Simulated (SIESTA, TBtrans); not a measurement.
# Transport through 1 layer of CaO(001) between Li(100) leads, first of a series, part 3 of 4

Aim: the trend of the conductance over a series that starts from 1 layer of CaO(001) between Li(100) leads. The current runs along the third cell vector; the first and last atoms are layers of the leads.

SIESTA 5.4.2 and TBtrans 5.4.2; PBE, numerical atomic orbitals (DZP), PseudoDojo norm-conserving files converted to PSML; Green functions with half-infinite leads (the session's first sound run).

So far, transmission at the Fermi level: step 4 (T(E) at 0 V, 15 atoms, case layers 1) 0.209; step 6 (16 atoms, case layers 2) 0.0259. Also open channels of the lead: step 4 1.23.

### Step 8. T(E) at 0 V, 19 atoms, case layers 3

This step: PBE, numerical atomic orbitals (DZP), PseudoDojo norm-conserving files converted to PSML; Hamiltonian of the periodic cell between leads' self-energies (TBtrans 5.4.2).

The input, TBT.fdf:

```
TS.Voltage 0 eV
TBT.HS DEV.TSHS
%block TBT.k
  14 0 0 0.0
  0 14 0 0.0
  0 0 1 0.0
%endblock TBT.k
%block TBT.Contour.line
  from -1.02 eV to 1.02 eV
  delta 0.04 eV
  method mid-rule
%endblock TBT.Contour.line
TBT.T.Bulk true
TBT.DOS.Gf true
TBT.T.Eig 0
TBT.Elecs.Eta 0.0001 eV
%include DEV.fdf
```

On the command line:

```bash
OMP_NUM_THREADS=1 mpirun -n 4 tbtrans TBT.fdf > s2.tbt0.out
```

Output:

```text
[set-up: chosen lines alone; mixer, timer, moment and ruler lines and repeats of a warning are left out throughout]
                           *  WELCOME TO TBtrans  *
reinit: Reading from file TBT.fdf
reinit: System Label: DEV
tbt: Number of transport k-points = 100
tbt: Electronic temperature (reference)             =  300.0000 K
tbt: No applied bias
tbt:           >> Electrodes <<
tbt: >> Left
tbt:   Chemical shift                               =    0.000000 eV
tbt:   Electronic temperature                       =  300.000000 K
[...]
Overlap          :  S(23,2357)|@R=2 = -0.655E-05
 Right principal cell is extending out with 64 elements:
    Atom 1 connects with atom 4
    Orbital 5 connects with orbital 23
    Hamiltonian value: |H(5,3551)|@R=-2 =  0.223E-02 eV
    Overlap          :  S(5,3551)|@R=-2 = -0.655E-05
Region (11): [A]-device
  [ 5 -- 15 ]
  [ 1 -- 4 ]
  [ 16 -- 19 ]
  [ 12 -- 15 ]
Region (3): [TRI] device region
tbt: [memory] sum of electrode and sparse: 2.504 MB
tbt: Estimated file size of DEV.TBT.nc: 2.867 MB
[...]
Currents (ensure entire Fermi function window):
Left -> Right, V [V] / I [A]:  0.00000     V /  0.00000     A
Left -> Right, V [V] / P [W]:  0.00000     V /  0.00000     W
```

Elapsed: 5.3 s, on 4 MPI ranks of Arm Neoverse V2, shared host; peak memory 0.19 GiB.

One spin. The transmission by energy, zero at the Fermi level:

```
energy (eV)  transmission
     -1.000       0.00368
     -0.920       0.00377
     -0.800       0.00385
     -0.720       0.00392
     -0.600       0.00405
     -0.520       0.00415
     -0.440       0.00426
     -0.320       0.00447
     -0.240       0.00464
     -0.160       0.00484
     -0.040       0.00521
      0.000       0.00535
      0.040       0.00550
      0.160       0.00599
      0.240       0.00641
      0.320       0.00685
      0.440       0.00753
      0.520       0.00803
      0.600       0.00875
      0.720        0.0100
      0.800        0.0113
      0.920        0.0131
      1.000        0.0148
```

The conductance is 0.00536 G0, 0.026 times that of the case layers 1. The thermopower is negative, since T(E) rises through the Fermi level. Per area that is a resistance of 0.285 Ω µm².

### Step 9. Self-consistent junction, 0 V, 20 atoms, case layers 4

This step: PBE, numerical atomic orbitals (DZP), PseudoDojo norm-conserving files converted to PSML; periodic run of the junction (SIESTA 5.4.2).

System of this step: 4 layers of CaO(001) between Li(100) leads. The cell holds 20 atoms: 12 Li, 4 O and 4 Ca. Its edges and angles: a = 3.440 Å, b = 3.440 Å, c = 30.180 Å, α = 90.0°, β = 90.0°, γ = 90.0°. Regions: left electrode layer, 4 atoms (4 Li); scattering region, 12 atoms (4 Li, 4 O and 4 Ca); right electrode layer, 4 atoms (4 Li). The structure's axis is c.

Changed here: layers 4.

The input, DEV.fdf:

```
SystemLabel DEV
NumberOfAtoms 20
NumberOfSpecies 3
%block ChemicalSpeciesLabel
  1 3 Li
  2 8 O
  3 20 Ca
%endblock ChemicalSpeciesLabel
LatticeConstant 1.0 Ang
%block LatticeVectors
  3.440000 0.000000 0.000000
  0.000000 3.440000 0.000000
  0.000000 0.000000 30.180000
%endblock LatticeVectors
AtomicCoordinatesFormat Ang
%block AtomicCoordinatesAndAtomicSpecies
  0.000000 0.000000 0.860000 1
  1.720000 1.720000 2.580000 1
  0.000000 0.000000 4.300000 1
  1.720000 1.720000 6.020000 1
  0.000000 0.000000 7.740000 1
  1.720000 1.720000 9.460000 1
  1.720000 1.720000 11.460000 2
  0.000000 0.000000 11.460000 3
  0.000000 0.000000 13.880000 2
  1.720000 1.720000 13.880000 3
  1.720000 1.720000 16.300000 2
  0.000000 0.000000 16.300000 3
  0.000000 0.000000 18.720000 2
  1.720000 1.720000 18.720000 3
  0.000000 0.000000 20.720000 1
  1.720000 1.720000 22.440000 1
  0.000000 0.000000 24.160000 1
  1.720000 1.720000 25.880000 1
  0.000000 0.000000 27.600000 1
  1.720000 1.720000 29.320000 1
%endblock AtomicCoordinatesAndAtomicSpecies
XC.Functional GGA
XC.Authors PBE
PAO.BasisSize DZP
PAO.EnergyShift 0.01 Ry
PAO.SplitNorm 0.15
Mesh.Cutoff 300 Ry
ElectronicTemperature 300 K
Spin non-polarized
MaxSCFIterations 200
SCF.MustConverge true
SCF.DM.Tolerance 0.0001
SCF.H.Tolerance 0.001 eV
SCF.Mixer.Method Pulay
SCF.Mixer.Weight 0.05
SCF.Mixer.History 10
WriteMullikenPop 1
PAO.Polarization.NonPerturbative true
%block kgrid.MonkhorstPack
  8 0 0 0.0
  0 8 0 0.0
  0 0 2 0.0
%endblock kgrid.MonkhorstPack
%block TS.Elecs
  Left
  Right
%endblock TS.Elecs
%block TS.Elec.Left
  HS ELEC.TSHS
  DM-init bulk
  chemical-potential Left
  semi-inf-direction -A3
  electrode-position 1
  bulk true
  Eta 0.0001 eV
  Out-of-core true
  tbt.Out-of-core false
%endblock TS.Elec.Left
%block TS.Elec.Right
  HS ELEC.TSHS
  DM-init bulk
  chemical-potential Right
  semi-inf-direction +A3
  electrode-position end -1
  bulk true
  Eta 0.0001 eV
  Out-of-core true
  tbt.Out-of-core false
%endblock TS.Elec.Right
%block TS.ChemPots
  Left
  Right
%endblock TS.ChemPots
%block TS.ChemPot.Left
  mu V/2
  contour.eq
    begin
      C-Left
      T-Left
    end
%endblock TS.ChemPot.Left
%block TS.Contour.C-Left
  part circle
  from -70.0 eV + V/2 to -10 kT + V/2
  points 40
  method g-legendre
%endblock TS.Contour.C-Left
%block TS.Contour.T-Left
  part tail
  from prev to inf
  points 10
  method g-fermi
%endblock TS.Contour.T-Left
%block TS.ChemPot.Right
  mu -V/2
  contour.eq
    begin
      C-Right
      T-Right
    end
%endblock TS.ChemPot.Right
%block TS.Contour.C-Right
  part circle
  from -70.0 eV - V/2 to -10 kT - V/2
  points 40
  method g-legendre
%endblock TS.Contour.C-Right
%block TS.Contour.T-Right
  part tail
  from prev to inf
  points 10
  method g-fermi
%endblock TS.Contour.T-Right
TS.Elecs.Neglect.Principal true
TS.Contours.Eq.Pole 2.5 eV
%block TS.Contours.nEq
  neq
%endblock TS.Contours.nEq
%block TS.Contour.nEq.neq
  part line
  from -|V|/2 - 5 kT to |V|/2 + 5 kT
  delta 0.02 eV
  method mid-rule
%endblock TS.Contour.nEq.neq
Diag.ParallelOverK true
SaveElectrostaticPotential true
DM.UseSaveDM true
SolutionMethod diagon
TS.HS.Save true
```

On the command line:

```bash
OMP_NUM_THREADS=1 mpirun -n 4 siesta DEV.fdf > s3.scf0.out
```

Output:

```text
[...]
initatomlists: Number of atoms, orbitals, and projectors:     20   160   220
siesta: k-grid: Number of k-points = 77
Attempting to read DM from file... Failed...
InitMesh: MESH = 36 x 36 x 320 = 414720
[...]
iscf     Eharris(eV)        E_KS(eV)     FreeEng(eV)     dDmax    Ef(eV) dHmax(eV)
[...]
scf:   15    -8368.457120    -8368.456829    -8368.463992  0.001420 -5.593176  0.013451
   scf:   16    -8368.456840    -8368.456836    -8368.463995  0.000099 -5.593582  0.001898
   scf:   17    -8368.456839    -8368.456838    -8368.463997  0.000262 -5.593274  0.000451
   scf:   18    -8368.456838    -8368.456838    -8368.463997  0.000010 -5.593254  0.000226
[...]
SCF Convergence by DM+H criterion
max |DM_out - DM_in|         :     0.0000097816
max |H_out - H_in|      (eV) :     0.0002259022
SCF cycle converged after 18 iterations
siesta:         Total =   -8368.456838
siesta:         Fermi =      -5.593254
Job completed
```

Elapsed: 23 s, on 4 MPI ranks; peak memory 0.94 GiB.

Counted from each run's Fermi level, the end layer's on-site energies lie 0.011 eV from those of the bulk electrode, a small step on average.

### Step 10. Transmission at zero bias, 20 atoms, case layers 4

This step: PBE, numerical atomic orbitals (DZP), PseudoDojo norm-conserving files converted to PSML; Hamiltonian of the periodic cell between leads' self-energies (TBtrans 5.4.2).

TBT.fdf is that of step 8.

On the command line:

```bash
OMP_NUM_THREADS=1 mpirun -n 4 tbtrans TBT.fdf > s3.tbt0.out
```

Output:

```text
[set-up: chosen lines alone; mixer, timer, moment and ruler lines and repeats of a warning are left out throughout]
                           *  WELCOME TO TBtrans  *
reinit: Reading from file TBT.fdf
reinit: System Label: DEV
tbt: Number of transport k-points = 100
tbt: Electronic temperature (reference)             =  300.0000 K
tbt: No applied bias
tbt:           >> Electrodes <<
tbt: >> Left
tbt:   Chemical shift                               =    0.000000 eV
tbt:   Electronic temperature                       =  300.000000 K
[...]
Overlap          :  S(23,2357)|@R=2 = -0.655E-05
 Right principal cell is extending out with 64 elements:
    Atom 1 connects with atom 4
    Orbital 5 connects with orbital 23
    Hamiltonian value: |H(5,3551)|@R=-2 =  0.223E-02 eV
    Overlap          :  S(5,3551)|@R=-2 = -0.655E-05
Region (12): [A]-device
  [ 5 -- 16 ]
  [ 1 -- 4 ]
  [ 17 -- 20 ]
  [ 12 -- 16 ]
Region (3): [TRI] device region
tbt: [memory] sum of electrode and sparse: 2.725 MB
tbt: Estimated file size of DEV.TBT.nc: 3.179 MB
[...]
Currents (ensure entire Fermi function window):
Left -> Right, V [V] / I [A]:  0.00000     V /  0.00000     A
Left -> Right, V [V] / P [W]:  0.00000     V /  0.00000     W
```

It took 5.9 s on 4 MPI ranks; peak memory 0.19 GiB.

One spin. Table of transmission by energy, zero at the Fermi level:

```
energy (eV)  transmission
     -1.000        6.9e-4
     -0.920        7.1e-4
     -0.800        7.3e-4
     -0.720        7.5e-4
     -0.600        7.9e-4
     -0.520        8.3e-4
     -0.440        8.6e-4
     -0.320        9.3e-4
     -0.240        9.9e-4
     -0.160       0.00106
     -0.040       0.00119
      0.000       0.00124
      0.040       0.00130
      0.160       0.00150
      0.240       0.00168
      0.320       0.00189
      0.440       0.00233
      0.520       0.00272
      0.600       0.00322
      0.720       0.00428
      0.800       0.00529
      0.920       0.00752
      1.000       0.00972
```

The conductance is 0.00124 G0, 0.0060 times that of the case layers 1. The thermopower is negative, since T(E) rises through the Fermi level. Per area that is a resistance of 1.23 Ω µm².

### Step 11. The junction at zero bias, 23 atoms, case layers 5

This step: PBE, numerical atomic orbitals (DZP), PseudoDojo norm-conserving files converted to PSML; periodic run of the junction (SIESTA 5.4.2).

System of this step: 5 layers of CaO(001) between Li(100) leads. The cell holds 23 atoms: 13 Li, 5 O and 5 Ca. Its edges and angles: a = 3.440 Å, b = 3.440 Å, c = 34.320 Å, α = 90.0°, β = 90.0°, γ = 90.0°. Regions: left electrode layer, 4 atoms (4 Li); scattering region, 15 atoms (5 Li, 5 O and 5 Ca); right electrode layer, 4 atoms (4 Li). The structure's axis is c.

Changed here: layers 5.

Changes to DEV.fdf since step 9:

```diff
@@ -1,3 +1,3 @@
 SystemLabel DEV
-NumberOfAtoms 20
+NumberOfAtoms 23
 NumberOfSpecies 3
@@ -12,3 +12,3 @@
   0.000000 3.440000 0.000000
-  0.000000 0.000000 30.180000
+  0.000000 0.000000 34.320000
 %endblock LatticeVectors
@@ -30,8 +30,11 @@
   1.720000 1.720000 18.720000 3
-  0.000000 0.000000 20.720000 1
-  1.720000 1.720000 22.440000 1
-  0.000000 0.000000 24.160000 1
-  1.720000 1.720000 25.880000 1
-  0.000000 0.000000 27.600000 1
-  1.720000 1.720000 29.320000 1
+  1.720000 1.720000 21.140000 2
+  0.000000 0.000000 21.140000 3
+  1.720000 1.720000 23.140000 1
+  0.000000 0.000000 24.860000 1
+  1.720000 1.720000 26.580000 1
+  0.000000 0.000000 28.300000 1
+  1.720000 1.720000 30.020000 1
+  0.000000 0.000000 31.740000 1
+  1.720000 1.720000 33.460000 1
 %endblock AtomicCoordinatesAndAtomicSpecies
```

On the command line:

```bash
OMP_NUM_THREADS=1 mpirun -n 4 siesta DEV.fdf > s4.scf0.out
```

Output:

```text
[...]
initatomlists: Number of atoms, orbitals, and projectors:     23   188   259
siesta: k-grid: Number of k-points = 77
Attempting to read DM from file... Failed...
InitMesh: MESH = 36 x 36 x 360 = 466560
[...]
iscf     Eharris(eV)        E_KS(eV)     FreeEng(eV)     dDmax    Ef(eV) dHmax(eV)
[...]
scf:   17   -10068.920491   -10068.920490   -10068.938848  0.000033 -5.572632  0.003262
   scf:   18   -10068.920491   -10068.920491   -10068.938850  0.000324 -5.572262  0.001809
   scf:   19   -10068.920489   -10068.920490   -10068.938850  0.000037 -5.572210  0.001890
   scf:   20   -10068.920486   -10068.920488   -10068.938851  0.000067 -5.572142  0.000690
[...]
SCF Convergence by DM+H criterion
max |DM_out - DM_in|         :     0.0000669676
max |H_out - H_in|      (eV) :     0.0006896128
SCF cycle converged after 20 iterations
siesta:         Total =  -10068.920488
siesta:         Fermi =      -5.572142
Job completed
```

The job ended after 31 s (4 MPI ranks; peak memory 0.98 GiB).

Counted from each run's Fermi level, the end layer's on-site energies lie 3.7e-4 eV from those of the bulk electrode, a small step on average.

### Step 12. T(E) at 0 V, 23 atoms, case layers 5

This step: PBE, numerical atomic orbitals (DZP), PseudoDojo norm-conserving files converted to PSML; Hamiltonian of the periodic cell between leads' self-energies (TBtrans 5.4.2).

TBT.fdf is that of step 10.

On the command line:

```bash
OMP_NUM_THREADS=1 mpirun -n 4 tbtrans TBT.fdf > s4.tbt0.out
```

Output:

```text
[set-up: chosen lines alone; mixer, timer, moment and ruler lines and repeats of a warning are left out throughout]
                           *  WELCOME TO TBtrans  *
reinit: Reading from file TBT.fdf
reinit: System Label: DEV
tbt: Number of transport k-points = 100
tbt: Electronic temperature (reference)             =  300.0000 K
tbt: No applied bias
tbt:           >> Electrodes <<
tbt: >> Left
tbt:   Chemical shift                               =    0.000000 eV
tbt:   Electronic temperature                       =  300.000000 K
[...]
Overlap          :  S(23,2357)|@R=2 = -0.655E-05
 Right principal cell is extending out with 64 elements:
    Atom 1 connects with atom 4
    Orbital 5 connects with orbital 23
    Hamiltonian value: |H(5,3551)|@R=-2 =  0.223E-02 eV
    Overlap          :  S(5,3551)|@R=-2 = -0.655E-05
Region (15): [A]-device
  [ 5 -- 19 ]
  [ 1 -- 4 ]
  [ 20 -- 23 ]
  [ 16 -- 19 ]
Region (3): [TRI] device region
tbt: [memory] sum of electrode and sparse: 3.091 MB
tbt: Estimated file size of DEV.TBT.nc: 3.724 MB
[...]
Currents (ensure entire Fermi function window):
Left -> Right, V [V] / I [A]:  0.00000     V /  0.00000     A
Left -> Right, V [V] / P [W]:  0.00000     V /  0.00000     W
```

It took 6.6 s on 4 MPI ranks; peak memory 0.2 GiB.

One spin. Table of transmission by energy, zero at the Fermi level:

energy (eV), transmission and a bar:
```
   -1.000    0.00014 
   -0.920    0.00015 
   -0.880    0.00015 
   -0.800    0.00015 
   -0.720    0.00016 
   -0.640    0.00017 
   -0.600    0.00017 
   -0.520    0.00018 
   -0.440    0.00019 
   -0.360    0.00021 
   -0.320    0.00022 
   -0.240    0.00024 
   -0.160    0.00026 #
   -0.120    0.00027 #
   -0.040    0.00031 #
    0.000    0.00033 #
    0.040    0.00035 #
    0.120    0.00040 #
    0.160    0.00043 #
    0.240    0.00050 ##
    0.320    0.00060 ##
    0.360    0.00066 ##
    0.440    0.00081 ###
    0.520    0.00101 ####
    0.600    0.00130 #####
    0.640    0.00149 ######
    0.720    0.00199 ########
    0.800    0.00277 ###########
    0.880    0.00398 ################
    0.920    0.00484 ####################
    1.000    0.00731 ##############################
```

The conductance is 3.3e-4 G0, 0.0016 times that of the case layers 1. The thermopower is negative, since T(E) rises through the Fermi level. Per area that is a resistance of 4.66 Ω µm².

### Step 13. The junction at zero bias, 24 atoms, case layers 6

This step: PBE, numerical atomic orbitals (DZP), PseudoDojo norm-conserving files converted to PSML; periodic run of the junction (SIESTA 5.4.2).

System of this step: 6 layers of CaO(001) between Li(100) leads. The cell holds 24 atoms: 12 Li, 6 O and 6 Ca. Its edges and angles: a = 3.440 Å, b = 3.440 Å, c = 35.020 Å, α = 90.0°, β = 90.0°, γ = 90.0°. Regions: left electrode layer, 4 atoms (4 Li); scattering region, 16 atoms (4 Li, 6 O and 6 Ca); right electrode layer, 4 atoms (4 Li). The structure's axis is c.

Changed here: layers 6.

Changes to DEV.fdf since step 11:

```diff
@@ -1,3 +1,3 @@
 SystemLabel DEV
-NumberOfAtoms 23
+NumberOfAtoms 24
 NumberOfSpecies 3
@@ -12,3 +12,3 @@
   0.000000 3.440000 0.000000
-  0.000000 0.000000 34.320000
+  0.000000 0.000000 35.020000
 %endblock LatticeVectors
@@ -32,9 +32,10 @@
   0.000000 0.000000 21.140000 3
-  1.720000 1.720000 23.140000 1
-  0.000000 0.000000 24.860000 1
-  1.720000 1.720000 26.580000 1
-  0.000000 0.000000 28.300000 1
-  1.720000 1.720000 30.020000 1
-  0.000000 0.000000 31.740000 1
-  1.720000 1.720000 33.460000 1
+  0.000000 0.000000 23.560000 2
+  1.720000 1.720000 23.560000 3
+  0.000000 0.000000 25.560000 1
+  1.720000 1.720000 27.280000 1
+  0.000000 0.000000 29.000000 1
+  1.720000 1.720000 30.720000 1
+  0.000000 0.000000 32.440000 1
+  1.720000 1.720000 34.160000 1
 %endblock AtomicCoordinatesAndAtomicSpecies
```

On the command line:

```bash
OMP_NUM_THREADS=1 mpirun -n 4 siesta DEV.fdf > s5.scf0.out
```

Output:

```text
[...]
initatomlists: Number of atoms, orbitals, and projectors:     24   204   282
siesta: k-grid: Number of k-points = 77
Attempting to read DM from file... Failed...
InitMesh: MESH = 36 x 36 x 384 = 497664
[...]
iscf     Eharris(eV)        E_KS(eV)     FreeEng(eV)     dDmax    Ef(eV) dHmax(eV)
[...]
scf:   18   -11377.752694   -11377.752695   -11377.760037  0.000204 -5.466523  0.001493
   scf:   19   -11377.752696   -11377.752695   -11377.760037  0.000022 -5.466496  0.002466
   scf:   20   -11377.752695   -11377.752695   -11377.760037  0.000031 -5.466472  0.001898
   scf:   21   -11377.752696   -11377.752696   -11377.760037  0.000047 -5.466349  0.000887
[...]
SCF Convergence by DM+H criterion
max |DM_out - DM_in|         :     0.0000468692
max |H_out - H_in|      (eV) :     0.0008870121
SCF cycle converged after 21 iterations
siesta:         Total =  -11377.752696
siesta:         Fermi =      -5.466349
Job completed
```

The job ended after 35 s (4 MPI ranks; peak memory 1 GiB).

Counted from each run's Fermi level, the end layer's on-site energies lie 0.011 eV from those of the bulk electrode, a small step on average.

### Step 14. T(E) at 0 V, 24 atoms, case layers 6

This step: PBE, numerical atomic orbitals (DZP), PseudoDojo norm-conserving files converted to PSML; Hamiltonian of the periodic cell between leads' self-energies (TBtrans 5.4.2).

TBT.fdf is that of step 12.

On the command line:

```bash
OMP_NUM_THREADS=1 mpirun -n 4 tbtrans TBT.fdf > s5.tbt0.out
```

Output:

```text
[set-up: chosen lines alone; mixer, timer, moment and ruler lines and repeats of a warning are left out throughout]
                           *  WELCOME TO TBtrans  *
reinit: Reading from file TBT.fdf
reinit: System Label: DEV
tbt: Number of transport k-points = 100
tbt: Electronic temperature (reference)             =  300.0000 K
tbt: No applied bias
tbt:           >> Electrodes <<
tbt: >> Left
tbt:   Chemical shift                               =    0.000000 eV
tbt:   Electronic temperature                       =  300.000000 K
[...]
Overlap          :  S(23,2357)|@R=2 = -0.655E-05
 Right principal cell is extending out with 64 elements:
    Atom 1 connects with atom 4
    Orbital 5 connects with orbital 23
    Hamiltonian value: |H(5,3551)|@R=-2 =  0.223E-02 eV
    Overlap          :  S(5,3551)|@R=-2 = -0.655E-05
Region (16): [A]-device
  [ 5 -- 20 ]
  [ 1 -- 4 ]
  [ 21 -- 24 ]
  [ 16 -- 20 ]
Region (3): [TRI] device region
tbt: [memory] sum of electrode and sparse: 3.315 MB
tbt: Estimated file size of DEV.TBT.nc: 4.035 MB
[...]
Currents (ensure entire Fermi function window):
Left -> Right, V [V] / I [A]:  0.00000     V /  0.00000     A
Left -> Right, V [V] / P [W]:  0.00000     V /  0.00000     W
```

It took 7.7 s on 4 MPI ranks; peak memory 0.21 GiB.

One spin. Table of transmission by energy, zero at the Fermi level:

| energy (eV) | transmission |
| --- | --- |
| -1.000 | 2.9e-5 |
| -0.920 | 3.0e-5 |
| -0.800 | 3.3e-5 |
| -0.720 | 3.4e-5 |
| -0.600 | 3.8e-5 |
| -0.520 | 4.1e-5 |
| -0.440 | 4.5e-5 |
| -0.320 | 5.3e-5 |
| -0.240 | 6.0e-5 |
| -0.160 | 6.9e-5 |
| -0.040 | 8.6e-5 |
| 0.000 | 9.4e-5 |
| 0.040 | 1.0e-4 |
| 0.160 | 1.4e-4 |
| 0.240 | 1.7e-4 |
| 0.320 | 2.2e-4 |
| 0.440 | 3.4e-4 |
| 0.520 | 4.8e-4 |
| 0.600 | 6.9e-4 |
| 0.720 | 0.00135 |
| 0.800 | 0.00230 |
| 0.920 | 0.00569 |
| 1.000 | 0.0102 |

The conductance is 9.5e-5 G0, 4.5e-4 times that of the case layers 1. The thermopower is negative, since T(E) rises through the Fermi level. Per area that is a resistance of 16.1 Ω µm².

(Continued in part 4 of 4.)

[Logs are printed without paths, hosts, clocks, repeated set-up lines and the standing remarks that a program may print on its own settings, such as how far it seeks lower states.]

[Hosts, paths, dates, database ids (printed as entryN), source tags and the programs' standing remarks are cut or masked in the printed files.]

[The hand estimate by Mott's formula is printed only where it lies within 25 % of the full integral.]
